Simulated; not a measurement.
# Simulated STM of Pt(100)-(3x1)-Sn, hollow site, part 3 of 3

What would an STM show on Pt(100)-(3x1)-Sn, hollow site at several biases?

Plane-wave DFT, LDA, built-in PAW (the session's first sound run).

So far, work function, upper face (eV): step 2 (relaxation) 4.90; step 3 (band densities for the images) 4.91.

### 4. A changed input

Level of this step: plane-wave DFT, LDA, built-in PAW; Tersoff-Hamann images.

A run with a changed input: it repeats the earlier run that gave the images with kpoints.mp_grid.grid from [8, 22, 1] to [2, 6, 1]; its output block differs too.

Input file input.yaml:

```yaml
crystal:
  lattice:
    - [8.3155757468, 0.0, 0.0]
    - [0.0, 2.7718585823, 0.0]
    - [0.0, 0.0, 24.8858414693]
  atoms:
    - { symbol: Pt, position: [0.1666666667, 0.5, 0.341559678] }
    - { symbol: Pt, position: [0.5000000017, 0.5, 0.341559678] }
    - { symbol: Pt, position: [0.8333333317, 0.5, 0.341559678] }
    - { symbol: Pt, position: [1.7e-09, 0.0, 0.4203193214] }
    - { symbol: Pt, position: [0.3333333317, 0.0, 0.4203193214] }
    - { symbol: Pt, position: [0.6666666667, 0.0, 0.4203193214] }
    - { symbol: Pt, position: [0.1666666667, 0.5, 0.4985788347] }
    - { symbol: Pt, position: [0.4979254182, 0.5, 0.4965530975] }
    - { symbol: Pt, position: [0.8354079151, 0.5, 0.4965530975] }
    - { symbol: Pt, position: [-0.0105122084, 0.0, 0.5768491842] }
    - { symbol: Pt, position: [0.3438455417, 0.0, 0.5768491842] }
    - { symbol: Pt, position: [0.6666666667, 0.0, 0.571726652] }
    - { symbol: Sn, position: [0.1666666667, 0.5, 0.6505482134] }
kpoints:
  mp_grid: { grid: [2, 6, 1] }
hamiltonian:
  xc: lda
scf:
  occupations: { method: fermi_dirac, width: 0.05 }
  convergence: { dr2_threshold: 1.0e-09 }
  n_extra_bands: 26
efield:
  axis: 3
  dipole_correction: true
  ramp_position: 0.97
  ramp_width: 0.06
output:
  band_densities: [{ e_range: [-0.7, 0] }, { e_range: [0, 0.7] }]
  write_potential: true
  write_density: true
  volumetric_format: npy
```

The run is started by

```sh
> dft run input.yaml --threads 4 --pin off --max-ram 6144MiB --backend cpu --events-out ev --progress --plain --runs-dir out
```

Numbers of over 12 decimals in the logs are rounded to 6 here.

Log:

```text
[...]
Crystal: 13 atoms, lattice volume = 573.609 Å³
Basis set: ecut = 420 eV, 11225 PW (Γ)
Bands: 141, of which v1, the nominal top of the filled ones, is band 115 counted from 1 (114 counted from 0)
Symmetry: 4 space group operations
[...]
k-points: 8 of 12
[...]
SCF iter   1: F=—  HF=-152814.711329 eV  |F-HF|=—  |Δ(HF+E_count)|=         —  Δρ=1.03e-2  dr2=4.90e0  ethr=1.77e-3  p=0.093 e·Å  D=2.92e-2 V/Å  ΔV_dip=-0.73 eV  dr2_dipole=1.29e0  V_vac-E_F(+/−)=4.78/5.51 eV  ⟨swp⟩=8.1  Hψ=4927  notcnv=0  defer=65
[...]
SCF iter  16: F=-152814.573051 eV  HF=-152814.573051 eV  |F-HF|=3.78e-10  |Δ(HF+E_count)|=   2.24e-9  Δρ=1.66e-7  dr2=5.61e-10  ethr=1.00e-12  p=0.139 e·Å  D=4.40e-2 V/Å  ΔV_dip=-1.09 eV  dr2_dipole=6.72e-11  V_vac-E_F(+/−)=4.92/6.02 eV  ⟨swp⟩=15.9  Hψ=4274  notcnv=0
SCF 1 converged in 16 iterations: F = -152814.573051 eV  dr2 = 5.61e-10
[...]
SCF converged after 16 iterations
Free energy (F): -152814.573051 eV
[...]
Internal energy: -152814.373121 eV  (E = F + TS)
E sigma→0 (E₀):  -152814.473086 eV
Entropy (-TS):   -0.199930 eV (-15.379 meV/atom)
Fermi energy:    4.214165 eV
Dipole field:    D = 0.043971 V/Å  (p = 0.139387 e·Å, saw-weighted, corrected)
Work function:   Φ+ = 4.9242 eV   Φ− = 6.0184 eV
[...]
--- Band table (eV; the first three rows and the last of 8) ---
  k-point 0: bands = [... 111 lower, 3.6596, 3.6722, 3.8463, 3.9639, 4.1191, 4.1452, 4.2028, 4.2470, ... 22 higher]
  k-point 1: bands = [... 111 lower, 3.6084, 3.6268, 3.6383, 3.7181, 3.9237, 4.1675, 4.2090, 4.2254, ... 22 higher]
  k-point 2: bands = [... 111 lower, 3.6404, 3.6754, 3.8768, 4.1355, 4.2291, 4.3441, 4.3588, 4.8168, ... 22 higher]
  k-point 7: bands = [... 111 lower, 4.6350, 4.6755, 4.9824, 5.3476, 5.8027, 6.2613, 6.3854, 6.4111, ... 22 higher]
--- Band densities, each state counted as filled ---
  window                                       electrons  max residual (eV)  cut levels
  e_range: [-0.7, 0]                           13.166667             4.6e-6           0
  e_range: [0, 0.7]                             8.333333             4.7e-5           0
```

Wall time 47 s (4 threads of Arm Neoverse N1, shared host); peak memory 2 GiB; 3.1 min of CPU time.

```tsv
quantity	this run	earlier run	difference
work function, upper face (eV)	4.924	4.913	0.011
work function, lower face (eV)	6.018	6.038	-0.020
dipole along the normal (e·Å)	0.1394	0.1433	-0.0039
decay constant at -0.7 V (Å⁻¹)	1.252	1.276	-0.025
decay constant at +0.7 V (Å⁻¹)	1.204	1.196	0.0080
```

What moves beyond 0.01 in its unit (for the dipole 0.5 % and 5e-5 e·Å): dipole along the normal (-0.00389 e·Å), decay constant at -0.7 V (-0.0247 Å⁻¹), work function, lower face (-0.0196 eV) and work function, upper face (+0.0109 eV).

The change shows in the results, which are not taken further.

### 5. Varying the input: efield.amplitude = -0.2

Another changed input: it repeats the earlier run that gave the images with efield.amplitude to -0.2; its output block differs too.

Changes to input.yaml since step 4:

```diff
@@ -20,3 +20,3 @@
 kpoints:
-  mp_grid: { grid: [2, 6, 1] }
+  mp_grid: { grid: [8, 22, 1] }
 hamiltonian:
@@ -32,2 +32,3 @@
   ramp_width: 0.06
+  amplitude: -0.2
 output:
```

Log:

```text
[...]
Crystal: 13 atoms, lattice volume = 573.609 Å³
Basis set: ecut = 420 eV, 11225 PW (Γ)
Bands: 141, of which v1, the nominal top of the filled ones, is band 115 counted from 1 (114 counted from 0)
Symmetry: 4 space group operations
[...]
k-points: 60 of 176
[...]
SCF iter   1: F=—  HF=-152819.748478 eV  |F-HF|=—  |Δ(HF+E_count)|=         —  Δρ=5.79e-2  dr2=2.68e1  ethr=3.10e-3  p=-0.254 e·Å  D=-8.01e-2 V/Å  ΔV_dip=1.99 eV  dr2_dipole=1.39e-1  V_vac-E_F(+/−)=3.57/6.15 eV  ⟨swp⟩=8.0  Hψ=37136  notcnv=0  defer=306
[...]
SCF iter  17: F=-152814.245339 eV  HF=-152814.245339 eV  |F-HF|=2.91e-11  |Δ(HF+E_count)|=   1.92e-9  Δρ=2.60e-7  dr2=8.65e-10  ethr=1.00e-12  p=-0.115 e·Å  D=-3.63e-2 V/Å  ΔV_dip=0.90 eV  dr2_dipole=6.77e-12  V_vac-E_F(+/−)=3.51/7.18 eV  ⟨swp⟩=15.7  Hψ=36203  notcnv=0
SCF 1 converged in 17 iterations: F = -152814.245339 eV  dr2 = 8.65e-10
[...]
SCF converged after 17 iterations
Free energy (F): -152814.245339 eV
[...]
Internal energy: -152814.062201 eV  (E = F + TS)
E sigma→0 (E₀):  -152814.153770 eV
Entropy (-TS):   -0.183137 eV (-14.087 meV/atom)
Fermi energy:    4.263745 eV
Dipole field:    D = -0.036316 V/Å  (p = -0.115121 e·Å, saw-weighted, corrected)
Work function:   not extracted (applied field tilts the vacuum); planar V_es + V_field profile in the machine report
[...]
--- Band table (eV; the first three rows and the last of 60) ---
  k-point 0: bands = [... 111 lower, 3.7092, 3.7211, 3.8920, 3.9990, 4.1657, 4.1793, 4.2492, 4.2875, ... 22 higher]
  k-point 1: bands = [... 111 lower, 3.6486, 3.7368, 3.9090, 4.0166, 4.1281, 4.1984, 4.2019, 4.3022, ... 22 higher]
  k-point 2: bands = [... 111 lower, 3.6650, 3.7125, 3.7541, 3.8456, 4.0581, 4.1306, 4.1497, 4.2593, ... 22 higher]
  k-point 59: bands = [... 111 lower, 4.6970, 4.7253, 5.0034, 5.3417, 5.8402, 6.2857, 6.4234, 6.4517, ... 22 higher]
--- Band densities, each state counted as filled ---
  window                                       electrons  max residual (eV)  cut levels
  e_range: [-0.7, 0]                           13.306818             3.1e-6           0
  e_range: [0, 0.7]                             8.522727             4.7e-4           0
```

Elapsed: 8.2 min, on 4 threads; peak memory 5.1 GiB.

This step gave:

```
energy at zero smearing  : -152814.1538 eV
dipole along the normal  : -0.1151 e·Å
decay constant at -0.7 V : 1.192 Å⁻¹
decay constant at +0.7 V : 1.104 Å⁻¹
```

```tsv
quantity	this run	earlier run	difference
dipole along the normal (e·Å)	-0.1151	0.1433	-0.26
decay constant at -0.7 V (Å⁻¹)	1.192	1.276	-0.084
decay constant at +0.7 V (Å⁻¹)	1.104	1.196	-0.092
```

The applied field differs between the two, so the dipoles differ in any case.

Besides the dipole, what moves beyond 0.01 in its unit (for the dipole 0.5 % and 5e-5 e·Å): decay constant at +0.7 V (-0.0919 Å⁻¹) and decay constant at -0.7 V (-0.0844 Å⁻¹).

### 6. Results

```json
{"work function": "4.91 eV", "filled states, sample bias -0.2 V, setpoint the mean density at 4 Å": "corrugation 1.9 Å, highest over Sn", "filled states, sample bias -0.7 V, setpoint the mean density at 4 Å": "corrugation 1.9 Å, highest over Sn", "filled states, sample bias -1.5 V, setpoint the mean density at 4 Å": "corrugation 1.9 Å, highest over Sn", "empty states, sample bias +0.2 V, setpoint the mean density at 4 Å": "corrugation 2.1 Å, highest over Sn", "empty states, sample bias +0.7 V, setpoint the mean density at 4 Å": "corrugation 2.0 Å, highest over Sn", "empty states, sample bias +1.5 V, setpoint the mean density at 4 Å": "corrugation 1.8 Å, highest over Sn"}
```

**Reading.** The bright spots lie over Sn in the filled states and over Sn in the empty states, with corrugations from 1.8 to 2.1 Å. Between 3 and 5 Å the density falls as exp(−2κz) with κ from 1.15 to 1.31 Å⁻¹, so the current drops by a factor of 9.9 to 14 per ångström. The Tersoff-Hamann model takes an s-wave tip and leaves out forces between tip and sample. Images nearer than 3 Å are at the edge of what it can describe. The in-plane cell was held at the value typed in, not relaxed. Spin-orbit coupling is left out, which matters for the bands of elements this heavy.

[Logs are printed without paths, hosts, clocks, repeated set-up lines and the standing remarks that a program may print on its own settings, such as how far it seeks lower states.]

[Hosts, paths, dates, database ids (printed as entryN), source tags and the programs' standing remarks are cut or masked in the printed files.]
